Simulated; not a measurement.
# Y on Mo(100): change of the work function, part 2 of 4

How does Y on the top site change the work function of Mo(100) as the layer fills?

Plane-wave DFT, PBE, built-in PAW (the session's first sound run).

So far, work function, upper face (eV): step 2 (the clean slab) 3.90.

### 3. Adsorbate added, coverage 0.25 ML

System of this step: YMo20 (Y/Mo(100)). The cell holds 21 atoms: 20 Mo and 1 Y. Cell: a = 6.300 Å, b = 6.300 Å, c = 27.764 Å, α = 90.0°, β = 90.0°, γ = 90.0°. Vacuum lies along c.

The clean slab as it ended is repeated in the plane and the adsorbate is set on one face; the cell's size fixes the coverage, and the k-mesh shrinks with it to keep the sampling density about even. Adsorbate and upper layers relax, since the dipole depends on the height.

File input.yaml:

```yaml
crystal:
  lattice:
    - [6.3, 0.0, 0.0]
    - [0.0, 6.3, 0.0]
    - [0.0, 0.0, 27.763607017]
  atoms:
    - { symbol: Mo, position: [0.0, 0.0, 0.3241653721] }
    - { symbol: Mo, position: [0.25, 0.25, 0.3808943122] }
    - { symbol: Mo, position: [0.0, 0.0, 0.4365827727] }
    - { symbol: Mo, position: [0.25, 0.25, 0.4958077316] }
    - { symbol: Mo, position: [0.0, 0.0, 0.5457362585] }
    - { symbol: Mo, position: [0.0, 0.5, 0.3241653721] }
    - { symbol: Mo, position: [0.25, 0.75, 0.3808943122] }
    - { symbol: Mo, position: [0.0, 0.5, 0.4365827727] }
    - { symbol: Mo, position: [0.25, 0.75, 0.4958077316] }
    - { symbol: Mo, position: [0.0, 0.5, 0.5457362585] }
    - { symbol: Mo, position: [0.5, 0.0, 0.3241653721] }
    - { symbol: Mo, position: [0.75, 0.25, 0.3808943122] }
    - { symbol: Mo, position: [0.5, 0.0, 0.4365827727] }
    - { symbol: Mo, position: [0.75, 0.25, 0.4958077316] }
    - { symbol: Mo, position: [0.5, 0.0, 0.5457362585] }
    - { symbol: Mo, position: [0.5, 0.5, 0.3241653721] }
    - { symbol: Mo, position: [0.75, 0.75, 0.3808943122] }
    - { symbol: Mo, position: [0.5, 0.5, 0.4365827727] }
    - { symbol: Mo, position: [0.75, 0.75, 0.4958077316] }
    - { symbol: Mo, position: [0.5, 0.5, 0.5457362585] }
    - { symbol: "Y", position: [0.0, 0.0, 0.6758346279] }
kpoints:
  mp_grid: { grid: [5, 5, 1] }
hamiltonian:
  xc: pbe
scf:
  occupations: { method: fermi_dirac, width: 0.1 }
  convergence: { dr2_threshold: 1.0e-08 }
efield:
  axis: 3
  dipole_correction: true
  ramp_position: 0.97
  ramp_width: 0.06
relax:
  f_tol: 0.02
  max_steps: 60
  constraints: [{ sites: [0, 1, 5, 6, 10, 11, 15, 16] }]
output:
  bader: true
  dos: { projected: true, e_range: [-8, 4] }
  write_potential: true
  write_density: true
  volumetric_format: npy
  elf: true
```

The run is started by

```console
dft run input.yaml --threads 4 --pin off --max-ram 12288MiB --backend cpu --events-out ev --progress --plain --runs-dir out
```

Numbers of over 12 decimals in the logs are rounded to 6 here.

What it wrote:

```text
[...]
Crystal: 21 atoms, lattice volume = 1101.938 Å³
Basis set: ecut = 420 eV, 21553 PW (Γ), exchange–correlation on 90×90×384 points (8 copies of the dense FFT grid, shifted against one another)
Bands: 175, of which v1, the nominal top of the filled ones, is band 146 counted from 1 (145 counted from 0)
Symmetry: 8 space group operations
[...]
k-points: 6 of 25
[...]
SCF iter   1: F=—  HF=-102952.994893 eV  |F-HF|=—  |Δ(HF+E_count)|=         —  Δρ=4.07e-2  dr2=4.28e2  ethr=1.77e-3  p=0.515 e·Å  D=8.46e-2 V/Å  ΔV_dip=-2.35 eV  dr2_dipole=2.25e2  V_vac-E_F(+/−)=2.01/4.36 eV  ⟨swp⟩=10.0  Hψ=5316  notcnv=0
[...]
SCF iter  13: F=-102950.072752 eV  HF=-102950.072752 eV  |F-HF|=9.60e-10  |Δ(HF+E_count)|=   8.93e-9  Δρ=4.88e-7  dr2=6.09e-9  ethr=3.44e-12  p=0.228 e·Å  D=3.75e-2 V/Å  ΔV_dip=-1.04 eV  dr2_dipole=4.28e-10  V_vac-E_F(+/−)=2.95/3.99 eV  ⟨swp⟩=13.3  Hψ=7785  notcnv=0
SCF 1 converged in 13 iterations: F = -102950.072752 eV  dr2 = 6.09e-9
[...]
relax step   1: F+E_penalty+E_count = -102950.07275168 eV  Δ(F+E_penalty+E_count) = +0.000e0 eV  max|allowed force component| = 1.535e0 eV/Å  Δτ_max = 0.0000 Å  (13 SCF iters, accepted)
[...]
SCF iter  11: F=-102950.398969 eV  HF=-102950.398969 eV  |F-HF|=3.19e-9  |Δ(HF+E_count)|=   2.47e-8  Δρ=4.67e-7  dr2=6.74e-9  ethr=3.44e-12  p=0.246 e·Å  D=4.05e-2 V/Å  ΔV_dip=-1.12 eV  dr2_dipole=1.31e-11  V_vac-E_F(+/−)=2.87/3.99 eV  ⟨swp⟩=9.0  Hψ=7852  notcnv=0
SCF 2 converged in 11 iterations: F = -102950.398969 eV  dr2 = 6.74e-9
relax step   2: F+E_penalty+E_count = -102950.39896898 eV  Δ(F+E_penalty+E_count) = -3.262e-1 eV  max|allowed force component| = 1.799e0 eV/Å  Δτ_max = 0.1948 Å  (11 SCF iters, accepted)
SCF iter   1: F=—  HF=-102950.842680 eV  |F-HF|=—  |Δ(HF+E_count)|=         —  Δρ=3.12e-3  dr2=7.38e-1  ethr=6.41e-4  p=0.246 e·Å  D=4.05e-2 V/Å  ΔV_dip=-1.12 eV  dr2_dipole=1.53e-1  V_vac-E_F(+/−)=2.88/4.00 eV  ⟨swp⟩=4.3  Hψ=2113  notcnv=0
[...]
SCF iter  11: F=-102950.807668 eV  HF=-102950.807668 eV  |F-HF|=1.79e-9  |Δ(HF+E_count)|=   1.71e-8  Δρ=4.41e-7  dr2=4.69e-9  ethr=3.44e-12  p=0.262 e·Å  D=4.31e-2 V/Å  ΔV_dip=-1.20 eV  dr2_dipole=2.06e-10  V_vac-E_F(+/−)=2.79/3.99 eV  ⟨swp⟩=11.0  Hψ=7435  notcnv=0
SCF 3 converged in 11 iterations: F = -102950.807668 eV  dr2 = 4.69e-9
relax step   3: F+E_penalty+E_count = -102950.80766824 eV  Δ(F+E_penalty+E_count) = -4.087e-1 eV  max|allowed force component| = 1.981e0 eV/Å  Δτ_max = 0.1908 Å  (11 SCF iters, accepted)
[...]
relax step   4: F+E_penalty+E_count = -102951.22200405 eV  Δ(F+E_penalty+E_count) = -4.143e-1 eV  max|allowed force component| = 1.978e0 eV/Å  Δτ_max = 0.1911 Å  (11 SCF iters, accepted)
[...]
relax step   5: F+E_penalty+E_count = -102951.63586094 eV  Δ(F+E_penalty+E_count) = -4.139e-1 eV  max|allowed force component| = 1.554e0 eV/Å  Δτ_max = 0.1946 Å  (11 SCF iters, accepted)
[...]
relax step   6: F+E_penalty+E_count = -102951.86943865 eV  Δ(F+E_penalty+E_count) = -2.336e-1 eV  max|allowed force component| = 5.977e-1 eV/Å  Δτ_max = 0.1950 Å  (10 SCF iters, accepted)
[...]
relax step   7: F+E_penalty+E_count = -102951.97820469 eV  Δ(F+E_penalty+E_count) = -1.088e-1 eV  max|allowed force component| = 2.263e-1 eV/Å  Δτ_max = 0.2000 Å  (11 SCF iters, accepted)
[...]
relax step   8: F+E_penalty+E_count = -102951.99133518 eV  Δ(F+E_penalty+E_count) = -1.313e-2 eV  max|allowed force component| = 9.490e-2 eV/Å  Δτ_max = 0.0555 Å  (10 SCF iters, accepted)
SCF iter   1: F=—  HF=-102951.992496 eV  |F-HF|=—  |Δ(HF+E_count)|=         —  Δρ=3.37e-4  dr2=2.97e-3  ethr=1.52e-5  p=0.228 e·Å  D=3.75e-2 V/Å  ΔV_dip=-1.04 eV  dr2_dipole=2.20e-5  V_vac-E_F(+/−)=2.93/3.98 eV  ⟨swp⟩=2.0  Hψ=1648  notcnv=0
[...]
SCF iter   8: F=-102951.992642 eV  HF=-102951.992642 eV  |F-HF|=1.34e-9  |Δ(HF+E_count)|=   4.95e-9  Δρ=2.51e-7  dr2=1.63e-9  ethr=3.44e-12  p=0.228 e·Å  D=3.74e-2 V/Å  ΔV_dip=-1.04 eV  dr2_dipole=2.66e-12  V_vac-E_F(+/−)=2.94/3.98 eV  ⟨swp⟩=10.3  Hψ=7126  notcnv=0
SCF 9 converged in 8 iterations: F = -102951.992642 eV  dr2 = 1.63e-9
relax step   9: F+E_penalty+E_count = -102951.99264195 eV  Δ(F+E_penalty+E_count) = -1.307e-3 eV  max|allowed force component| = 1.177e-2 eV/Å  Δτ_max = 0.0082 Å  (8 SCF iters, accepted)
NSCF: frozen V_eff on 6 k-points
[...]
SCF converged after 8 iterations
Free energy (F): -102951.992642 eV
[...]
Internal energy: -102951.143964 eV  (E = F + TS)
E sigma→0 (E₀):  -102951.568303 eV
Entropy (-TS):   -0.848678 eV (-40.413 meV/atom)
Fermi energy:    3.963546 eV
Dipole field:    D = 0.037435 V/Å  (p = 0.227967 e·Å, saw-weighted, corrected)
Work function:   Φ+ = 2.9357 eV   Φ− = 3.9751 eV
[...]
--- Forces (eV/Å), atoms counted from 1 ---
  atom   1  Mo     0.00000000     0.00000000     1.14082372
  atom   2  Mo    -0.04490837    -0.04490837    -1.08217631
  atom   3  Mo     0.00000000    -0.00000000     0.00568870
  atom   4  Mo     0.00168286     0.00168286     0.00127729
  atom   5  Mo    -0.00000000    -0.00000000    -0.00763135
  atom   6  Mo     0.00000000     0.00000000     1.05917372
  atom   7  Mo    -0.04490837     0.04490837    -1.08217631
  atom   8  Mo    -0.00000000     0.00000000    -0.01177144
  atom   9  Mo     0.00168286    -0.00168286     0.00127729
  atom  10  Mo    -0.00000000    -0.00000000     0.00217334
  atom  11  Mo     0.00000000     0.00000000     1.05917372
  atom  12  Mo     0.04490837    -0.04490837    -1.08217631
  atom  13  Mo    -0.00000000    -0.00000000    -0.01177144
  atom  14  Mo    -0.00168286     0.00168286     0.00127729
  atom  15  Mo     0.00000000     0.00000000     0.00217334
  atom  16  Mo     0.00000000     0.00000000     1.07075059
  atom  17  Mo     0.04490837     0.04490837    -1.08217631
  atom  18  Mo     0.00000000     0.00000000     0.01040301
  atom  19  Mo    -0.00168286    -0.00168286     0.00127729
  atom  20  Mo    -0.00000000     0.00000000    -0.00403535
  atom  21  Y      0.00000000     0.00000000     0.00844354
  max |Σ_I F_I| component: 1.98e-6 eV/Å
--- Band table (eV; the first three rows and the last of 6) ---
  k-point 0: bands = [... 142 lower, 3.8398, 3.8874, 3.8885, 3.8885, 4.2306, 4.2306, 4.3816, 4.6335, ... 25 higher]
  k-point 1: bands = [... 142 lower, 3.9581, 3.9669, 4.0077, 4.0400, 4.1085, 4.3510, 4.3774, 4.4076, ... 25 higher]
  k-point 2: bands = [... 142 lower, 3.7192, 3.8583, 3.9074, 4.0460, 4.2763, 4.3370, 4.3468, 4.4211, ... 25 higher]
  k-point 5: bands = [... 142 lower, 3.5968, 3.7251, 3.7308, 3.8580, 3.8713, 3.9110, 3.9185, 3.9396, ... 25 higher]
--- Relaxed structure (9 steps of the walk, 9 accepted, 0 SCFs on fresh bases) ---
  F+E_penalty+E_count = -102951.99264195 eV   max|allowed force component| = 1.177e-2 eV/Å
  atoms:
    - { symbol: Mo, position: [0.0, 0.0, 0.3241653721] }
    - { symbol: Mo, position: [0.250000, 0.250000, 0.3808943122] }
    - { symbol: Mo, position: [5.0634356733523555e-19, 0, 0.437174] }
    - { symbol: Mo, position: [0.254552, 0.254552, 0.495178] }
    - { symbol: Mo, position: [-8.74750344463944e-19, 0, 0.544715] }
    - { symbol: Mo, position: [0.0, 0.500000, 0.3241653721] }
    - { symbol: Mo, position: [0.250000, 0.750000, 0.3808943122] }
    - { symbol: Mo, position: [3.578172738993695e-19, 0.500000, 0.437001] }
    - { symbol: Mo, position: [0.254552, 0.745448, 0.495178] }
    - { symbol: Mo, position: [1.5741127264604982e-18, 0.500000, 0.547575] }
    - { symbol: Mo, position: [0.500000, 0.0, 0.3241653721] }
    - { symbol: Mo, position: [0.750000, 0.250000, 0.3808943122] }
    - { symbol: Mo, position: [0.500000, 0, 0.437001] }
    - { symbol: Mo, position: [0.745448, 0.254552, 0.495178] }
    - { symbol: Mo, position: [0.500000, 0, 0.547575] }
    - { symbol: Mo, position: [0.500000, 0.500000, 0.3241653721] }
    - { symbol: Mo, position: [0.750000, 0.750000, 0.3808943122] }
    - { symbol: Mo, position: [0.500000, 0.500000, 0.436240] }
    - { symbol: Mo, position: [0.745448, 0.745448, 0.495178] }
    - { symbol: Mo, position: [0.500000, 0.500000, 0.546403] }
    - { symbol: Y, position: [-3.776648656713132e-17, 0.0, 0.631726] }
--- Bader charges: 21 sites ---
  site symbol  charge [e]  shift [e]
     0     Mo     -0.0648     0.0000
     1     Mo      0.0430     0.0000
     2     Mo      0.0601     0.0000
     3     Mo      0.0335     0.0000
     4     Mo     -0.5790     0.0002
     5     Mo     -0.0708     0.0000
     6     Mo      0.0430     0.0000
     7     Mo      0.0662     0.0000
     8     Mo      0.0335     0.0000
     9     Mo     -0.1547     0.0000
    10     Mo     -0.0708     0.0000
    11     Mo      0.0430     0.0000
    12     Mo      0.0662     0.0000
    13     Mo      0.0335     0.0000
    14     Mo     -0.1547     0.0000
    15     Mo     -0.0711     0.0000
    16     Mo      0.0430     0.0000
    17     Mo      0.0824     0.0000
    18     Mo      0.0335     0.0000
    19     Mo     -0.0966     0.0001
    20      Y      0.6817     0.0002
  estimated error of the sums over rays = 6.6e-4 e
```

Elapsed: 7.9 min, on 4 threads of Arm Neoverse V1, shared host; peak memory 4.1 GiB.

The steps of the relaxation:

| step | energy less that of the first step (eV) | largest force component (eV/Å) |
| --- | --- | --- |
| 1 | 0.0000 | 1.5346 |
| 2 | -0.3262 | 1.7986 |
| 3 | -0.7349 | 1.9810 |
| 4 | -1.1493 | 1.9785 |
| 5 | -1.5631 | 1.5535 |
| 6 | -1.7967 | 0.5977 |
| 7 | -1.9055 | 0.2263 |
| 8 | -1.9186 | 0.0949 |
| 9 | -1.9199 | 0.0118 |

The run keeps the 8 symmetry operations that it works with, so distortions that break them were not tested.

The atoms that moved most (Å):

| atom | dx | dy | dz | length |
| --- | --- | --- | --- | --- |
| Y21 | 0.000 | 0.000 | -1.225 | 1.225 |
| Mo15 | 0.000 | 0.000 | 0.051 | 0.051 |
| Mo10 | 0.000 | 0.000 | 0.051 | 0.051 |
| Mo19 | -0.029 | -0.029 | -0.017 | 0.044 |
| Mo9 | 0.029 | -0.029 | -0.017 | 0.044 |
| Mo14 | -0.029 | 0.029 | -0.017 | 0.044 |
| Mo4 | 0.029 | 0.029 | -0.017 | 0.044 |
| Mo5 | 0.000 | 0.000 | -0.028 | 0.028 |

The relaxed structure:

```xyz
21
Lattice="6.3000 0.0000 0.0000 0.0000 6.3000 0.0000 0.0000 0.0000 27.7636" Properties=species:S:1:pos:R:3
Mo    0.0000    0.0000    9.0000
Mo    1.5750    1.5750   10.5750
Mo    0.0000    0.0000   12.1375
Mo    1.6037    1.6037   13.7479
Mo    0.0000    0.0000   15.1232
Mo    0.0000    3.1500    9.0000
Mo    1.5750    4.7250   10.5750
Mo    0.0000    3.1500   12.1327
Mo    1.6037    4.6963   13.7479
Mo    0.0000    3.1500   15.2026
Mo    3.1500    0.0000    9.0000
Mo    4.7250    1.5750   10.5750
Mo    3.1500    0.0000   12.1327
Mo    4.6963    1.6037   13.7479
Mo    3.1500    0.0000   15.2026
Mo    3.1500    3.1500    9.0000
Mo    4.7250    4.7250   10.5750
Mo    3.1500    3.1500   12.1116
Mo    4.6963    4.6963   13.7479
Mo    3.1500    3.1500   15.1701
Y     0.0000    0.0000   17.5390
```

This step gave:

| Quantity | Value |
| --- | --- |
| energy at zero smearing | -102951.5683 eV |
| work function, upper face | 2.936 eV |
| work function, lower face | 3.975 eV |
| dipole along the normal | 0.2280 e·Å |
| step between the vacuum levels | -1.039 eV |

Running mean over 1.575 Å of the planar mean; the ramp of the sawtooth is left out. Electron's electrostatic potential energy less the Fermi level against z:

| z (Å) | electron's electrostatic potential energy less the Fermi level (eV) |
| --- | --- |
| 3.5 | 3.97 |
| 4.0 | 3.97 |
| 4.5 | 3.97 |
| 5.0 | 3.97 |
| 5.5 | 3.95 |
| 6.0 | 3.89 |
| 6.5 | 3.72 |
| 7.0 | 3.23 |
| 7.5 | 1.71 |
| 8.0 | -2.53 |
| 8.5 | -8.17 |
| 9.0 | -11.5 |
| 9.5 | -12.3 |
| 10.0 | -12.5 |
| 10.5 | -12.7 |
| 11.0 | -13.0 |
| 11.5 | -13.1 |
| 12.0 | -12.9 |
| 12.5 | -12.5 |
| 13.0 | -12.4 |
| 13.5 | -12.7 |
| 14.0 | -13.7 |
| 14.5 | -14.1 |
| 15.0 | -12.9 |
| 15.5 | -9.79 |
| 16.0 | -4.70 |
| 16.5 | -0.774 |
| 17.0 | -0.274 |
| 17.5 | -0.839 |
| 18.0 | -0.418 |
| 18.5 | 0.819 |
| 19.0 | 1.98 |
| 19.5 | 2.54 |
| 20.0 | 2.77 |
| 20.5 | 2.87 |
| 21.0 | 2.91 |
| 21.5 | 2.93 |
| 22.0 | 2.93 |
| 22.5 | 2.93 |
| 23.0 | 2.94 |
| 23.5 | 2.94 |
| 24.0 | 2.94 |
| 24.5 | 2.94 |

The density of states has structure finer than the step of the table below, so its rows give means over 0.25 eV, whole bins alone (the curve runs from -8 to 1.53 eV). Peaks (eV: height): -3.520: 49.5, -3.400: 42.2, -2.710: 78.7, -2.230: 41.9, -1.770: 43.5, 1.080: 54.3, 1.380: 50.7.

Table of density of states by energy, zero at the Fermi level; means over each step:

| energy (eV) | density of states (states/eV a cell) |
| --- | --- |
| -6.75 | 0 |
| -6.50 | 0.332 |
| -6.25 | 1.39 |
| -6.00 | 1.33 |
| -5.75 | 2.39 |
| -5.50 | 1.37 |
| -5.25 | 1.08 |
| -5.00 | 5.89 |
| -4.75 | 15.0 |
| -4.50 | 21.8 |
| -4.25 | 17.6 |
| -4.00 | 18.6 |
| -3.75 | 17.1 |
| -3.50 | 34.7 |
| -3.25 | 29.7 |
| -3.00 | 25.2 |
| -2.75 | 34.8 |
| -2.50 | 16.1 |
| -2.25 | 27.1 |
| -2.00 | 29.6 |
| -1.75 | 27.0 |
| -1.50 | 23.4 |
| -1.25 | 26.3 |
| -1.00 | 24.7 |
| -0.75 | 22.6 |
| -0.50 | 20.1 |
| -0.25 | 22.0 |
| 0.00 | 29.5 |
| 0.25 | 19.9 |
| 0.50 | 24.5 |
| 0.75 | 25.7 |
| 1.00 | 30.8 |
| 1.25 | 30.7 |

Projected DOS per atom over height of the atomic layer and energy from the Fermi level. Layers: Mo4 Mo4 Mo4 Mo4 Mo4 Y from below.

Values in states/eV, 22 rows by 6 columns, each cell a mean:
```
2.12 1.52 1.52 1.47 1.07 2.17
1.76 1.10 1.36 0.81 1.10 2.10
1.30 0.54 0.93 0.61 1.37 2.78
2.60 0.53 0.82 0.48 1.61 1.28
1.89 0.49 0.43 0.61 1.50 1.47
1.52 0.81 0.53 0.89 1.85 1.47
1.52 0.93 0.95 0.89 1.47 1.11
1.43 1.14 1.27 1.07 1.61 0.58
1.55 1.35 1.15 1.25 1.48 0.30
1.12 1.66 1.04 1.63 1.06 0.12
0.96 1.67 1.44 1.73 1.17 0.20
1.33 1.84 1.82 1.70 1.25 0.24
0.41 1.05 1.18 1.10 0.69 0.06
0.36 1.19 1.69 1.25 0.44 0.03
0.30 0.88 1.16 0.98 0.39 0.03
0.03 0.11 0.16 0.12 0.04 0.00
0.04 0.12 0.17 0.12 0.04 0.00
0.03 0.08 0.12 0.08 0.03 0.00
0.01 0.03 0.04 0.03 0.01 0.00
0.00 0.00 0.00 0.00 0.00 0.00
0.00 0.00 0.00 0.00 0.00 0.00
0.00 0.00 0.00 0.00 0.00 0.00
```
Columns: height of the atomic layer (Å) from 9 to 17.5 (not evenly spaced); rows upwards: energy from the Fermi level (eV) from -7.96 to 1.45.

ELF in the ca plane at fractional y = 0.000, with atoms of Mo and Y within 0.2 Å of it. It is the smooth field of the valence electrons, not physical close to the nuclei.

Ten even steps from '0' (0.00) to '9' (0.84), each cell a mean:
```
78785242377783333777842698995225666421000000
47763354357752443477633489984235665421000000
23333454432223454322234335532246664310000000
33344444543345445433356411111356553210000000
33344444543345445543345531112344431000000000
23333455432223454323223443222332210000000000
47764354357752453467631223222211000000000000
78685242377783342686861112221100000000000000
77476242375583232774861111111100000000000000
68884353378872343588851122222110000000000000
35543454334433454345422333222221100000000000
22234444432234455432234542112344321000000000
33345444554445445543456520011355542100000000
22234444432234444322345322221246654210000000
35543454334433443345433368863235665321000000
68885343378873343688742699994235665421000000
77476242375583233765852795795225666431000000
```
Columns run along c (16.0 Å, from fractional 0.30 to 0.88 of the cell), rows up along a (6.3 Å). Atoms in or near the plane, at fractional coordinates: Mo at (0.32, 0.00), Mo at (0.44, 0.00), Mo at (0.54, 0.00), Mo at (0.32, 0.50), Mo at (0.44, 0.50), Mo at (0.55, 0.50), Y at (0.63, 0.00).

Electrostatic potential energy in the ca plane at fractional y = 0.000, with atoms of Mo and Y within 0.2 Å of it. With pseudopotentials it is smooth inside the atoms' cores, unlike the true potential.

Ten even steps from '0' (-72 eV) to '9' (7 eV), each cell a mean:
```
41015899720027997300268521247999999999999999
74347999863368998643588753468999999999999999
98789999987789999888899987789999999999999999
99999999999999999999999999999999999999999999
99999999999999999999999999999999999999999999
98789999987789999987899999999999999999999999
74347999853368999743579999999999999999999999
40015899720027998400158999999999999999999999
40004899620016998300058999999999999999999999
62126999741148998521369999999999999999999999
86568999976679999865789999999999999999999999
99899999999899999999999999999999999999999999
99999999999999999999999999999999999999999999
99899999998899999999999988889999999999999999
86568999976579999765789865678999999999999999
52126999741147998411378632358999999999999999
40004899620016997200167521147999999999999999
```
Columns run along c (16.0 Å, from fractional 0.30 to 0.88 of the cell; values clipped at the 3rd and 97th percentile), rows up along a (6.3 Å). Atoms in or near the plane, at fractional coordinates: Mo at (0.32, 0.00), Mo at (0.44, 0.00), Mo at (0.54, 0.00), Mo at (0.32, 0.50), Mo at (0.44, 0.50), Mo at (0.55, 0.50), Y at (0.63, 0.00).

Valence density in the ca plane at fractional y = 0.000, with atoms of Mo and Y within 0.2 Å of it. It is the smooth field of the valence electrons, not physical close to the nuclei.

Values in e/Å³, 9 rows by 16 columns, each cell a mean:
```
3.2 2.3 0.3 2.8 2.8 0.3 3.0 2.7 1.1 2.6 0.4 0.0 0.0 0.0 0.0 0.0
0.4 0.4 0.3 0.4 0.4 0.3 0.4 0.4 0.2 0.3 0.1 0.0 0.0 0.0 0.0 0.0
0.2 0.3 0.3 0.3 0.3 0.3 0.3 0.2 0.1 0.0 0.0 0.0 0.0 0.0 0.0 0.0
2.4 1.7 0.3 2.1 2.0 0.3 1.9 2.1 0.1 0.0 0.0 0.0 0.0 0.0 0.0 0.0
4.5 3.3 0.3 3.9 3.9 0.3 3.7 4.2 0.1 0.0 0.0 0.0 0.0 0.0 0.0 0.0
1.4 1.0 0.3 1.2 1.2 0.3 1.1 1.2 0.1 0.0 0.0 0.0 0.0 0.0 0.0 0.0
0.2 0.3 0.2 0.3 0.3 0.2 0.3 0.2 0.1 0.0 0.0 0.0 0.0 0.0 0.0 0.0
0.8 0.7 0.3 0.7 0.7 0.3 0.8 0.7 0.4 0.8 0.1 0.0 0.0 0.0 0.0 0.0
4.1 3.0 0.3 3.5 3.6 0.4 3.8 3.4 1.4 3.1 0.5 0.0 0.0 0.0 0.0 0.0
```
Columns run along c (16.0 Å, from fractional 0.30 to 0.88 of the cell), rows up along a (6.3 Å). Atoms in or near the plane, at fractional coordinates: Mo at (0.32, 0.00), Mo at (0.44, 0.00), Mo at (0.54, 0.00), Mo at (0.32, 0.50), Mo at (0.44, 0.50), Mo at (0.55, 0.50), Y at (0.63, 0.00).

The relaxation took 9 steps and lowered the energy by 1.9 eV; the largest force on the free atoms ends at 0.012 eV/Å.

By hand: a sheet of dipoles makes a step −p/(ε₀A) in the electron's potential. With e/ε₀ = 180.95 V·Å, p = 0.2280 e·Å and A = 39.69 Å², that is −180.95 × (0.2280) / 39.69 = -1.039 eV, and the two vacuum levels of the run differ by -1.039 eV.

The covered face has 2.94 eV, -0.96 eV against the clean one; the bare back face has moved by -0.01 eV, a measure of how thin the slab is.

(Part 2 of 4 ends here.)

[Logs are printed without paths, hosts, clocks, repeated set-up lines and the standing remarks that a program may print on its own settings, such as how far it seeks lower states.]

[Hosts, paths, dates, database ids (printed as entryN), source tags and the programs' standing remarks are cut or masked in the printed files.]

[Maps of the electrostatic potential energy from the program leave out the sawtooth potential of an applied field or a dipole correction, so their vacuum need not be flat; planar profiles and work functions include it.]

[The density of states shown here was stored with 400 of the rows of the run's finer table, so its peaks can read low, often by over a quarter, or be missed, and its means over a window can be off by a tenth or more.]
